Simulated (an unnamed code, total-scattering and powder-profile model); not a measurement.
# A powder scan of SiSn4Bi

Simulated profile: kinematic lines, pseudo-Voigt shape with a Gaussian part from the instrument and a Lorentzian part 0.9λ/(D cos θ) + 4ε tan θ from the sample; no absorption or asymmetry.

Set-up: Cu Kα1 X-rays, λ = 1.5406 Å; 5° to 60° in steps of 0.013°; instrument width H² = U tan²θ + V tan θ + W with U = 0.00936, V = -0.00741, W = 0.00689 deg²; strongest peak 30000 counts, Poisson noise, background 0.5 % of it at low angle. The phase is pure SiSn4Bi. A made-up structure: cell and coordinates come from a r2SCAN relaxation of a made-up starting structure. Peaks picked from the smoothed scan:

```
2θ (°)  height  FWHM (°)
13.776    14.6     0.224
15.502    17.9     0.230
22.880     9.0     0.228
24.983     3.3     0.171
26.046    36.0     0.134
26.378    39.0     0.562
27.758    31.9     0.218
30.741    13.3     0.228
31.291     6.7     0.174
33.524    87.1     0.192
34.133   100.0     0.241
35.527    28.4     0.215
39.125    50.6     0.232
41.160     6.8     0.359
42.384     3.0     0.350
45.400     9.1     0.217
46.532    14.6     0.408
47.737     7.6     0.207
48.539    16.0     0.244
49.532     2.7     0.200
50.694     1.3     0.199
51.240     1.6     0.226
53.636    23.3     0.250
55.364     5.1     0.181
55.902     6.9     0.233
56.826     7.0     0.229
58.744    12.6     0.272
```

Picked widths are read at half the prominence, so those of peaks with close neighbours or at the end of the range are artefacts.

**Task.** Index the well-separated peaks and refine the cell.

On orthorhombic axes (1/d² = h²/a² + k²/b² + l²/c²) the peaks free of neighbours at other d are 13.776° = 011, 15.502° = 002, 22.880° = 020, 24.983° = 101, 27.758° = 022, 30.741° = 112, 31.291° = 004, 33.524° = 103, 34.133° = 121, 35.527° = 031, 39.125° = 024, 45.400° = 132, 47.737° = 006, 48.539° = 200, 49.532° = 042, 53.636° = 134, 56.826° = 222. Least squares on the picked positions gives a = 3.7483 Å, b = 7.7677 Å, c = 11.4224 Å, r.m.s. 0.0038° in 2θ. The other picked peaks are weak, overlap or lie at the end of the range, and are left out of the fit.

The simulation used a = 3.7482 Å, b = 7.7670 Å, c = 11.4223 Å in Immm, with crystallites of 40 nm; 35 lines above 0.2 % of the strongest lie in the range and 27 maxima were picked. The fitted edges miss the true ones by up to 0.0007 Å.

All indices obey h+k+l=2n, so the lattice is body-centred (I). The space group sets no further condition on zones or rows. Absences alone leave I222, I2_12_12_1, I2mm, Im2m, Imm2 and Immm; intensities must choose among them.

Run time: 2.1 min on 4 threads of Intel Xeon Platinum 8488C (Sapphire Rapids), shared host (unnamed code, cell relaxation, r2SCAN, SiSn4Bi, 6 atoms, k-mesh 8×8×8, cutoff 500 eV).

[Logs are printed without paths, hosts, clocks, repeated set-up lines and the standing remarks that a program may print on its own settings, such as how far it seeks lower states.]

[A formula made up here can match a known compound.]
